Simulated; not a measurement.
# AlP (model cell, started as CsCl type): a soft mode frozen in, part 2 of 3

Which phase does AlP (model cell, started as CsCl type) fall into along its unstable mode, and how much energy does it gain?

DFT PBE, scalar-relativistic, plane waves, PAW.

So far, highest frequency on the path or at a solved wavevector (cm⁻¹): step 2 (the dispersion) 227. Also lowest frequency on the path (cm⁻¹): step 2 -268.

The structure was built from a prototype and need not be the compound's stable phase.

**5. Energy along the mode, all amplitudes (two of the runs are shown above)**

An imaginary frequency means negative curvature, so the energy should fall and then rise again as anharmonic terms take over.

This step gave:

```yaml
depth_at_the_lowest_point_sampled: 213.9 meV/atom
largest_atomic_shift_at_that_point: 0.6 Å
```

Energy from the parent against largest atomic shift:

```
largest atomic shift (Å)  energy from the parent (meV/atom)
                   0.000                                  0
                   0.040                              -3.75
                   0.080                              -15.3
                   0.140                              -45.2
                   0.220                              -93.6
                   0.320                               -153
                   0.450                               -208
                   0.600                               -214
```

Displacement at unit largest shift by atom:

```
atom  x (Å)  y (Å)  z (Å)  size
 Al1   0.00   0.00   0.00  0.00
 Al2   0.00   0.00   0.00  0.00
  P3   1.00   0.00   0.00  1.00
  P4  -1.00   0.00   0.00  1.00
```

The lowest of the steps tried is the last one, at 0.6 Å, 214 meV/atom below the parent; the bottom of the well need not coincide with a step.

**6. Relaxation from the frozen mode**

Starting from the lowest point found, all atoms and the cell are let go, so that strain and other modes of the same symmetry can join in.

Contents of input.yaml:

```yaml
crystal:
  lattice:
    - [-3.1209647278, 0.0, 0.0]
    - [0.0, -3.1209647278, -3.1209647278]
    - [0.0, -3.1209647278, 3.1209647278]
  atoms:
    - { symbol: Al, position: [0.0, 0.5, 0.5] }
    - { symbol: Al, position: [0.0, 0.0, 0.0] }
    - { symbol: P, position: [0.3077517523, 0.0, 0.5] }
    - { symbol: P, position: [0.6922482477, 0.5, 0.0] }
kpoints:
  mp_grid: { grid: [12, 8, 8] }
hamiltonian:
  xc: pbe
scf:
  occupations: { method: methfessel_paxton, width: 0.15 }
output:
  forces: true
  stress: true
  eigenvalues: true
relax:
  adjacent_minimum: "off"
  f_tol: 0.002
  max_steps: 120
  cell: { stress_tol: 0.03 }
```

On the command line:

```
> dft run input.yaml --threads 4 --pin off --max-ram 7168MiB --backend cpu --events-out ev --progress --plain --runs-dir out
```

Numbers of over 12 decimals in the logs are rounded to 6 here.

Log:

```text
[...]
Crystal: 4 atoms, lattice volume = 60.799 Å³
Basis set: ecut = 420 eV, 1195 PW (Γ), exchange–correlation on 48×60×60 points (8 copies of the dense FFT grid, shifted against one another)
Bands: 12, of which v1, the nominal top of the filled ones, is band 8 counted from 1 (7 counted from 0)
Symmetry: 16 space group operations
[...]
k-points: 105 of 768
[...]
SCF iter   1: F=—  HF=-2586.778246 eV  |F-HF|=—  |Δ(HF+E_count)|=         —  Δρ=3.10e-3  dr2=7.60e-3  ethr=1.77e-3  ⟨swp⟩=6.1  Hψ=9014  notcnv=0
[...]
SCF iter   6: F=-2586.776468 eV  HF=-2586.776468 eV  |F-HF|=5.91e-11  |Δ(HF+E_count)|=   4.82e-9  S|Δr|=    0.00e0  Δρ=1.61e-6  dr2=1.04e-9  ethr=6.25e-10  ⟨swp⟩=5.6  Hψ=6390  notcnv=0
SCF 1 converged in 6 iterations: F = -2586.776468 eV  dr2 = 1.04e-9
[...]
relax step   1: F+E_penalty+E_count = -2586.77646775 eV  Δ(F+E_penalty+E_count) = +0.000e0 eV  max|allowed force component| = 4.002e-1 eV/Å  Δτ_max = 0.0000 Å  P = +8.213 GPa  Ω = 60.799 Å³  (6 SCF iters, dr2 threshold 1.00e-7 eV, accepted)
Crystal: 4 atoms, lattice volume = 65.527 Å³
Basis set: ecut = 420 eV, 1299 PW (Γ), exchange–correlation on 48×60×60 points (8 copies of the dense FFT grid, shifted against one another)
[...]
SCF iter   5: F=-2586.913084 eV  HF=-2586.913084 eV  |F-HF|=8.60e-9  |Δ(HF+E_count)|=   5.92e-8  S|Δr|=    0.00e0  Δρ=8.09e-6  dr2=3.58e-8  ethr=2.50e-9  ⟨swp⟩=6.8  Hψ=6861  notcnv=0
SCF 2 converged in 5 iterations: F = -2586.913084 eV  dr2 = 3.58e-8
[...]
relax step   2: F+E_penalty+E_count = -2586.91308351 eV  Δ(F+E_penalty+E_count) = -1.366e-1 eV  max|allowed force component| = 2.557e-1 eV/Å  Δτ_max = 0.0286 Å  P = +1.779 GPa  Ω = 65.527 Å³  energy of the carried Pulay correction = -1.121e-3 eV  (5 SCF iters, dr2 threshold 4.00e-7 eV, accepted)
Crystal: 4 atoms, lattice volume = 67.966 Å³
Basis set: ecut = 420 eV, 1347 PW (Γ), exchange–correlation on 48×60×60 points (8 copies of the dense FFT grid, shifted against one another)
[...]
SCF iter   5: F=-2586.987949 eV  HF=-2586.987949 eV  |F-HF|=3.44e-8  |Δ(HF+E_count)|=   9.87e-8  S|Δr|=    0.00e0  Δρ=1.09e-5  dr2=8.36e-8  ethr=2.50e-9  ⟨swp⟩=7.5  Hψ=7159  notcnv=0
SCF 3 converged in 5 iterations: F = -2586.987949 eV  dr2 = 8.36e-8
relax step   3: F+E_penalty+E_count = -2586.98794860 eV  Δ(F+E_penalty+E_count) = -7.487e-2 eV  max|allowed force component| = 1.332e-2 eV/Å  Δτ_max = 0.0243 Å  P = -0.844 GPa  Ω = 67.966 Å³  energy of the carried Pulay correction = -1.668e-3 eV  (5 SCF iters, dr2 threshold 4.00e-7 eV, accepted)
[... from here on, the SCF cycles and remarks between the steps are left out ...]
relax step   4: F+E_penalty+E_count = -2587.07456234 eV  Δ(F+E_penalty+E_count) = -8.661e-2 eV  max|allowed force component| = 7.043e-2 eV/Å  Δτ_max = 0.0163 Å  P = -1.338 GPa  Ω = 69.129 Å³  energy of the carried Pulay correction = -1.921e-3 eV  (5 SCF iters, dr2 threshold 4.00e-7 eV, accepted)
relax step   5: F+E_penalty+E_count = -2587.16839342 eV  Δ(F+E_penalty+E_count) = -9.383e-2 eV  max|allowed force component| = 2.524e-1 eV/Å  Δτ_max = 0.0256 Å  P = -1.773 GPa  Ω = 69.816 Å³  energy of the carried Pulay correction = -2.068e-3 eV  (5 SCF iters, dr2 threshold 4.00e-7 eV, accepted)
relax step   6: F+E_penalty+E_count = -2587.24231099 eV  Δ(F+E_penalty+E_count) = -7.392e-2 eV  max|allowed force component| = 9.152e-2 eV/Å  Δτ_max = 0.0139 Å  P = -0.900 GPa  Ω = 70.339 Å³  energy of the carried Pulay correction = -2.180e-3 eV  (5 SCF iters, dr2 threshold 4.00e-7 eV, accepted)
relax step   7: F+E_penalty+E_count = -2587.27737704 eV  Δ(F+E_penalty+E_count) = -3.507e-2 eV  max|allowed force component| = 4.086e-2 eV/Å  Δτ_max = 0.0024 Å  P = -0.117 GPa  Ω = 70.545 Å³  energy of the carried Pulay correction = -2.224e-3 eV  (5 SCF iters, dr2 threshold 4.00e-7 eV, accepted)
relax step   8: F+E_penalty+E_count = -2587.28146597 eV  Δ(F+E_penalty+E_count) = -4.089e-3 eV  max|allowed force component| = 4.423e-2 eV/Å  Δτ_max = 0.0066 Å  P = +0.097 GPa  Ω = 70.975 Å³  energy of the carried Pulay correction = -2.314e-3 eV  (5 SCF iters, dr2 threshold 4.00e-7 eV, accepted)
relax step   9: F+E_penalty+E_count = -2587.28192233 eV  Δ(F+E_penalty+E_count) = -4.564e-4 eV  max|allowed force component| = 2.836e-2 eV/Å  Δτ_max = 0.0087 Å  P = +0.073 GPa  Ω = 71.239 Å³  energy of the carried Pulay correction = -2.369e-3 eV  (4 SCF iters, dr2 threshold 1.24e-7 eV, accepted)
relax step  10: F+E_penalty+E_count = -2587.28203920 eV  Δ(F+E_penalty+E_count) = -1.169e-4 eV  max|allowed force component| = 6.748e-4 eV/Å  Δτ_max = 0.0031 Å  P = -0.015 GPa  Ω = 71.202 Å³  energy of the carried Pulay correction = -2.361e-3 eV  (4 SCF iters, dr2 threshold 5.03e-8 eV, accepted)
relax step  11: F+E_penalty+E_count = -2587.37684852 eV  Δ(F+E_penalty+E_count) = -9.481e-2 eV  max|allowed force component| = 5.448e-3 eV/Å  Δτ_max = 0.0000 Å  P = +0.936 GPa  Ω = 71.202 Å³  stress off target by 2.65e0 GPa  SCF on the basis re-selected at this cell (its energy is not comparable with the rows above)  (7 SCF iters)
relax step  12: F+E_penalty+E_count = -2587.41369017 eV  Δ(F+E_penalty+E_count) = -3.684e-2 eV  max|allowed force component| = 1.298e-2 eV/Å  Δτ_max = 0.0245 Å  P = +0.291 GPa  Ω = 73.338 Å³  energy of the carried Pulay correction = -5.367e-4 eV  (5 SCF iters, dr2 threshold 4.00e-7 eV, accepted)
relax step  13: F+E_penalty+E_count = -2587.44426548 eV  Δ(F+E_penalty+E_count) = -3.058e-2 eV  max|allowed force component| = 1.185e-2 eV/Å  Δτ_max = 0.0202 Å  P = +0.470 GPa  Ω = 74.722 Å³  energy of the carried Pulay correction = -9.827e-4 eV  (5 SCF iters, dr2 threshold 4.00e-7 eV, accepted)
relax step  14: F+E_penalty+E_count = -2587.47242112 eV  Δ(F+E_penalty+E_count) = -2.816e-2 eV  max|allowed force component| = 2.203e-2 eV/Å  Δτ_max = 0.0225 Å  P = +0.509 GPa  Ω = 76.303 Å³  energy of the carried Pulay correction = -1.611e-3 eV  (6 SCF iters, dr2 threshold 4.00e-7 eV, accepted)
relax step  15: F+E_penalty+E_count = -2587.50058620 eV  Δ(F+E_penalty+E_count) = -2.817e-2 eV  max|allowed force component| = 1.599e-2 eV/Å  Δτ_max = 0.0258 Å  P = +0.562 GPa  Ω = 77.999 Å³  energy of the carried Pulay correction = -2.434e-3 eV  (5 SCF iters, dr2 threshold 4.00e-7 eV, accepted)
[...]
relax step  20: F+E_penalty+E_count = -2587.54625908 eV  Δ(F+E_penalty+E_count) = +1.754e-5 eV  max|allowed force component| = 1.732e-3 eV/Å  Δτ_max = 0.0001 Å  P = -0.010 GPa  Ω = 83.022 Å³  energy of the carried Pulay correction = -4.814e-3 eV  (5 SCF iters, dr2 threshold 6.09e-9 eV, accepted)
relax step  21: F+E_penalty+E_count = -2587.59845516 eV  Δ(F+E_penalty+E_count) = -5.220e-2 eV  max|allowed force component| = 1.267e-3 eV/Å  Δτ_max = 0.0000 Å  P = +0.482 GPa  Ω = 83.022 Å³  stress off target by 1.39e0 GPa  SCF on the basis re-selected at this cell (its energy is not comparable with the rows above)  (7 SCF iters)
relax step  22: F+E_penalty+E_count = -2587.61676939 eV  Δ(F+E_penalty+E_count) = -1.831e-2 eV  max|allowed force component| = 4.337e-3 eV/Å  Δτ_max = 0.0191 Å  P = +0.376 GPa  Ω = 85.042 Å³  energy of the carried Pulay correction = -4.253e-4 eV  (5 SCF iters, dr2 threshold 4.00e-7 eV, accepted)
relax step  23: F+E_penalty+E_count = -2587.62853508 eV  Δ(F+E_penalty+E_count) = -1.177e-2 eV  max|allowed force component| = 7.582e-3 eV/Å  Δτ_max = 0.0185 Å  P = +0.297 GPa  Ω = 87.078 Å³  energy of the carried Pulay correction = -9.796e-4 eV  (5 SCF iters, dr2 threshold 4.00e-7 eV, accepted)
relax step  24: F+E_penalty+E_count = -2587.63535995 eV  Δ(F+E_penalty+E_count) = -6.825e-3 eV  max|allowed force component| = 9.321e-3 eV/Å  Δτ_max = 0.0182 Å  P = +0.096 GPa  Ω = 89.354 Å³  energy of the carried Pulay correction = -1.784e-3 eV  (5 SCF iters, dr2 threshold 4.00e-7 eV, accepted)
relax step  25: F+E_penalty+E_count = -2587.63743022 eV  Δ(F+E_penalty+E_count) = -2.070e-3 eV  max|allowed force component| = 1.668e-2 eV/Å  Δτ_max = 0.0196 Å  P = +0.086 GPa  Ω = 91.574 Å³  energy of the carried Pulay correction = -2.748e-3 eV  (5 SCF iters, dr2 threshold 2.27e-7 eV, accepted)
relax step  26: F+E_penalty+E_count = -2587.63736480 eV  Δ(F+E_penalty+E_count) = +6.542e-5 eV  max|allowed force component| = 4.805e-3 eV/Å  Δτ_max = 0.0025 Å  P = +0.018 GPa  Ω = 92.012 Å³  energy of the carried Pulay correction = -2.937e-3 eV  (5 SCF iters, dr2 threshold 4.95e-8 eV, accepted)
relax step  27: F+E_penalty+E_count = -2587.63731971 eV  Δ(F+E_penalty+E_count) = +4.509e-5 eV  max|allowed force component| = 3.379e-5 eV/Å  Δτ_max = 0.0010 Å  P = -0.015 GPa  Ω = 92.141 Å³  energy of the carried Pulay correction = -2.994e-3 eV  (6 SCF iters, dr2 threshold 3.31e-9 eV, accepted)
relax step  28: F+E_penalty+E_count = -2587.64578588 eV  Δ(F+E_penalty+E_count) = -8.466e-3 eV  max|allowed force component| = 1.009e-3 eV/Å  Δτ_max = 0.0000 Å  P = +0.064 GPa  Ω = 92.141 Å³  stress off target by 2.47e-1 GPa  SCF on the basis re-selected at this cell (its energy is not comparable with the rows above)  (6 SCF iters)
relax step  29: F+E_penalty+E_count = -2587.64736967 eV  Δ(F+E_penalty+E_count) = -1.584e-3 eV  max|allowed force component| = 1.601e-3 eV/Å  Δτ_max = 0.0100 Å  P = +0.046 GPa  Ω = 93.416 Å³  energy of the carried Pulay correction = -2.336e-4 eV  (5 SCF iters, dr2 threshold 1.53e-7 eV, accepted)
relax step  30: F+E_penalty+E_count = -2587.64853017 eV  Δ(F+E_penalty+E_count) = -1.160e-3 eV  max|allowed force component| = 9.988e-3 eV/Å  Δτ_max = 0.0177 Å  P = +0.069 GPa  Ω = 95.660 Å³  energy of the carried Pulay correction = -7.380e-4 eV  (5 SCF iters, dr2 threshold 6.78e-8 eV, accepted)
relax step  31: F+E_penalty+E_count = -2587.64855451 eV  Δ(F+E_penalty+E_count) = -2.435e-5 eV  max|allowed force component| = 4.253e-4 eV/Å  Δτ_max = 0.0016 Å  P = +0.020 GPa  Ω = 95.966 Å³  energy of the carried Pulay correction = -8.172e-4 eV  (5 SCF iters, dr2 threshold 2.58e-8 eV, accepted)
relax step  32: F+E_penalty+E_count = -2587.64841959 eV  Δ(F+E_penalty+E_count) = +1.349e-4 eV  max|allowed force component| = 6.278e-4 eV/Å  Δτ_max = 0.0071 Å  P = -0.000 GPa  Ω = 96.936 Å³  energy of the carried Pulay correction = -1.086e-3 eV  (6 SCF iters, dr2 threshold 4.25e-9 eV, accepted)
relax step  33: F+E_penalty+E_count = -2587.65008637 eV  Δ(F+E_penalty+E_count) = -1.667e-3 eV  max|allowed force component| = 3.273e-4 eV/Å  Δτ_max = 0.0000 Å  P = +0.008 GPa  Ω = 96.936 Å³  stress off target by 4.81e-2 GPa  SCF on the basis re-selected at this cell (its energy is not comparable with the rows above)  (5 SCF iters)
relax step  34: F+E_penalty+E_count = -2587.65011977 eV  Δ(F+E_penalty+E_count) = -3.340e-5 eV  max|allowed force component| = 2.489e-3 eV/Å  Δτ_max = 0.0077 Å  P = +0.015 GPa  Ω = 97.990 Å³  energy of the carried Pulay correction = -1.803e-4 eV  (6 SCF iters, dr2 threshold 5.79e-9 eV, accepted)
relax step  35: F+E_penalty+E_count = -2587.65005057 eV  Δ(F+E_penalty+E_count) = +6.919e-5 eV  max|allowed force component| = 1.058e-3 eV/Å  Δτ_max = 0.0036 Å  P = +0.004 GPa  Ω = 98.510 Å³  energy of the carried Pulay correction = -2.776e-4 eV  (6 SCF iters, dr2 threshold 3.87e-10 eV, accepted)
relax step  36: F+E_penalty+E_count = -2587.65004179 eV  Δ(F+E_penalty+E_count) = +8.785e-6 eV  max|allowed force component| = 1.849e-5 eV/Å  Δτ_max = 0.0003 Å  P = +0.000 GPa  Ω = 98.557 Å³  energy of the carried Pulay correction = -2.867e-4 eV  (6 SCF iters, accepted)
[...]
SCF iter   5: F=-2587.650370 eV  HF=-2587.650370 eV  |F-HF|=3.18e-11  |Δ(HF+E_count)|=  3.18e-12  S|Δr|=    0.00e0  Δρ=1.75e-7  dr2=1.33e-11  ethr=1.00e-12  ⟨swp⟩=6.3  Hψ=8565  notcnv=0
SCF 37 converged in 5 iterations: F = -2587.650370 eV  dr2 = 1.33e-11
relax step  37: F+E_penalty+E_count = -2587.65037032 eV  Δ(F+E_penalty+E_count) = -3.285e-4 eV  max|allowed force component| = 7.214e-5 eV/Å  Δτ_max = 0.0000 Å  P = +0.001 GPa  Ω = 98.557 Å³  stress off target by 7.99e-3 GPa  SCF on the basis re-selected at this cell (its energy is not comparable with the rows above)  (5 SCF iters)
[...]
SCF converged after 5 iterations
[...]
Free energy (F): -2587.650370 eV
[...]
Internal energy: -2587.650371 eV  (E = F + TS)
E sigma→0 (E₀):  -2587.650370 eV
Entropy (-TS):   0.000000 eV (0.000 meV/atom)
Fermi energy:    3.546063 eV
Step filling:    the computed levels leave a gap of 0.9985 eV = 6.7 smearing widths at the electron count; against every level under it full and every level over it empty, smearing changes F+E_penalty+E_count by +1.04e-5 meV and its σ→0 estimate by -5.29e-5 meV
[...]
--- Forces (eV/Å), atoms counted from 1 ---
  atom   1  Al     0.00000000    -0.00000000    -0.00000000
  atom   2  Al    -0.00000000     0.00000000     0.00000000
  atom   3  P      0.00007214    -0.00000000     0.00000000
  atom   4  P     -0.00007214     0.00000000     0.00000000
  max |Σ_I F_I| component: 1.30e-18 eV/Å
--- Stress (GPa, compression-positive) ---
        0.007990      -0.000000      -0.000000
       -0.000000      -0.002330      -0.000000
       -0.000000      -0.000000      -0.002330
  P = ⅓ Tr σ = 0.0011 GPa (0.011 kbar)
--- Band table (eV; the first three rows and the last of 105) ---
  k-point 0: bands = [... 4 lower, 0.3627, 2.5968, 2.9059, 2.9059, 4.0390, 5.2040, 6.4618, 7.2414]
  k-point 1: bands = [... 4 lower, 0.4652, 2.3171, 2.7985, 2.8676, 4.5844, 5.5030, 6.8007, 7.7539]
  k-point 2: bands = [... 4 lower, 0.7643, 1.5249, 2.7034, 2.8105, 4.8808, 6.9410, 7.2153, 8.1824]
  k-point 104: bands = [... 4 lower, 0.6538, 0.6538, 0.8951, 0.8951, 6.3699, 6.3699, 7.8709, 7.8709]
--- Relaxed structure (32 steps of the walk, 32 accepted, 5 SCFs on fresh bases) ---
  F+E_penalty+E_count = -2587.65037032 eV   max|allowed force component| = 7.214e-5 eV/Å   (the final SCF, on the basis selected at the relaxed cell)
  cell:  # Å, volume = 98.5570 Å³
    - [-6.284227, 0, 0]
    - [0, -2.800289, -2.800289]
    - [0, -2.800289, 2.800289]
  atoms:
    - { symbol: Al, position: [-8.684831991434977e-19, 0.5, 0.5] }
    - { symbol: Al, position: [-8.684831991434982e-19, 0, 0] }
    - { symbol: P, position: [0.223122, 0.0, 0.5] }
    - { symbol: P, position: [0.776878, 0.5, 0.0] }
```

Wall time 65 s (4 threads of Arm Neoverse V2, shared host); peak memory 0.46 GiB.

Relaxation path (22 of 37):

```
step  energy less that of the first step (eV)  largest force component (eV/Å)  pressure (GPa)  volume (Å³)
   1                                   0.0000                          0.4002            8.21        60.80
   3                                  -0.2115                          0.0133           -0.84        67.97
   4                                  -0.2981                          0.0704           -1.34        69.13
   6                                  -0.4658                          0.0915           -0.90        70.34
   8                                  -0.5050                          0.0442            0.10        70.98
  10                                  -0.5056                          0.0007           -0.01        71.20
 11*                                  -0.6004                          0.0054            0.94        71.20
  13                                  -0.6678                          0.0119            0.47        74.72
  15                                  -0.7241                          0.0160            0.56        78.00
  16                                  -0.7481                          0.0179            0.55        79.44
  18                                  -0.7636                          0.2228            1.33        82.28
  20                                  -0.7698                          0.0017           -0.01        83.02
  22                                  -0.8403                          0.0043            0.38        85.04
  23                                  -0.8521                          0.0076            0.30        87.08
  25                                  -0.8610                          0.0167            0.09        91.57
  27                                  -0.8609                          0.0000           -0.01        92.14
 28*                                  -0.8693                          0.0010            0.06        92.14
  30                                  -0.8721                          0.0100            0.07        95.66
  32                                  -0.8720                          0.0006            0.00        96.94
  34                                  -0.8737                          0.0025            0.02        97.99
  35                                  -0.8736                          0.0011            0.00        98.51
 37*                                  -0.8739                          0.0001            0.00        98.56
```

Relaxation steps marked * repeat the geometry before them on a plane-wave basis chosen anew for their cell, so energy and pressure can jump there. Other such steps can lie between the rows shown.

The run keeps the 16 symmetry operations that it works with, so distortions that break them were not tested.

```
     cell as run  before  after    change
           a (Å)   3.121  6.284  +101.4 %
           b (Å)   4.414  3.960   -10.3 %
           c (Å)   4.414  3.960   -10.3 %
volume (Å³/atom)   15.20  24.64   +62.1 %
```

The atoms that moved most (Å, as changes of fractional coordinates times the final cell):

```
atom      dx     dy     dz  length
  P4  -0.532  0.000  0.000   0.532
  P3   0.532  0.000  0.000   0.532
```

Final coordinates:

```xyz
4
Lattice="-6.2842 0.0000 0.0000 0.0000 -2.8003 -2.8003 0.0000 -2.8003 2.8003" Properties=species:S:1:pos:R:3 pbc="T T T"
Al    0.0000   -2.8003    0.0000
Al    0.0000    0.0000    0.0000
P    -1.4021   -1.4001    1.4001
P    -4.8821   -1.4001   -1.4001
```

Numbers from this step:

```
pressure          : 0.001110 GPa
volume per atom   : 24.64 Å³
gap on the k-mesh : 0.9985 eV
```

The distorted start has space group P4/nmm; the relaxation ends in P4/nmm.

(Part 2 of 3 ends here.)

[Logs are printed without paths, hosts, clocks, repeated set-up lines and the standing remarks that a program may print on its own settings, such as how far it seeks lower states.]

[Hosts, paths, dates, database ids (printed as entryN), source tags and the programs' standing remarks are cut or masked in the printed files.]
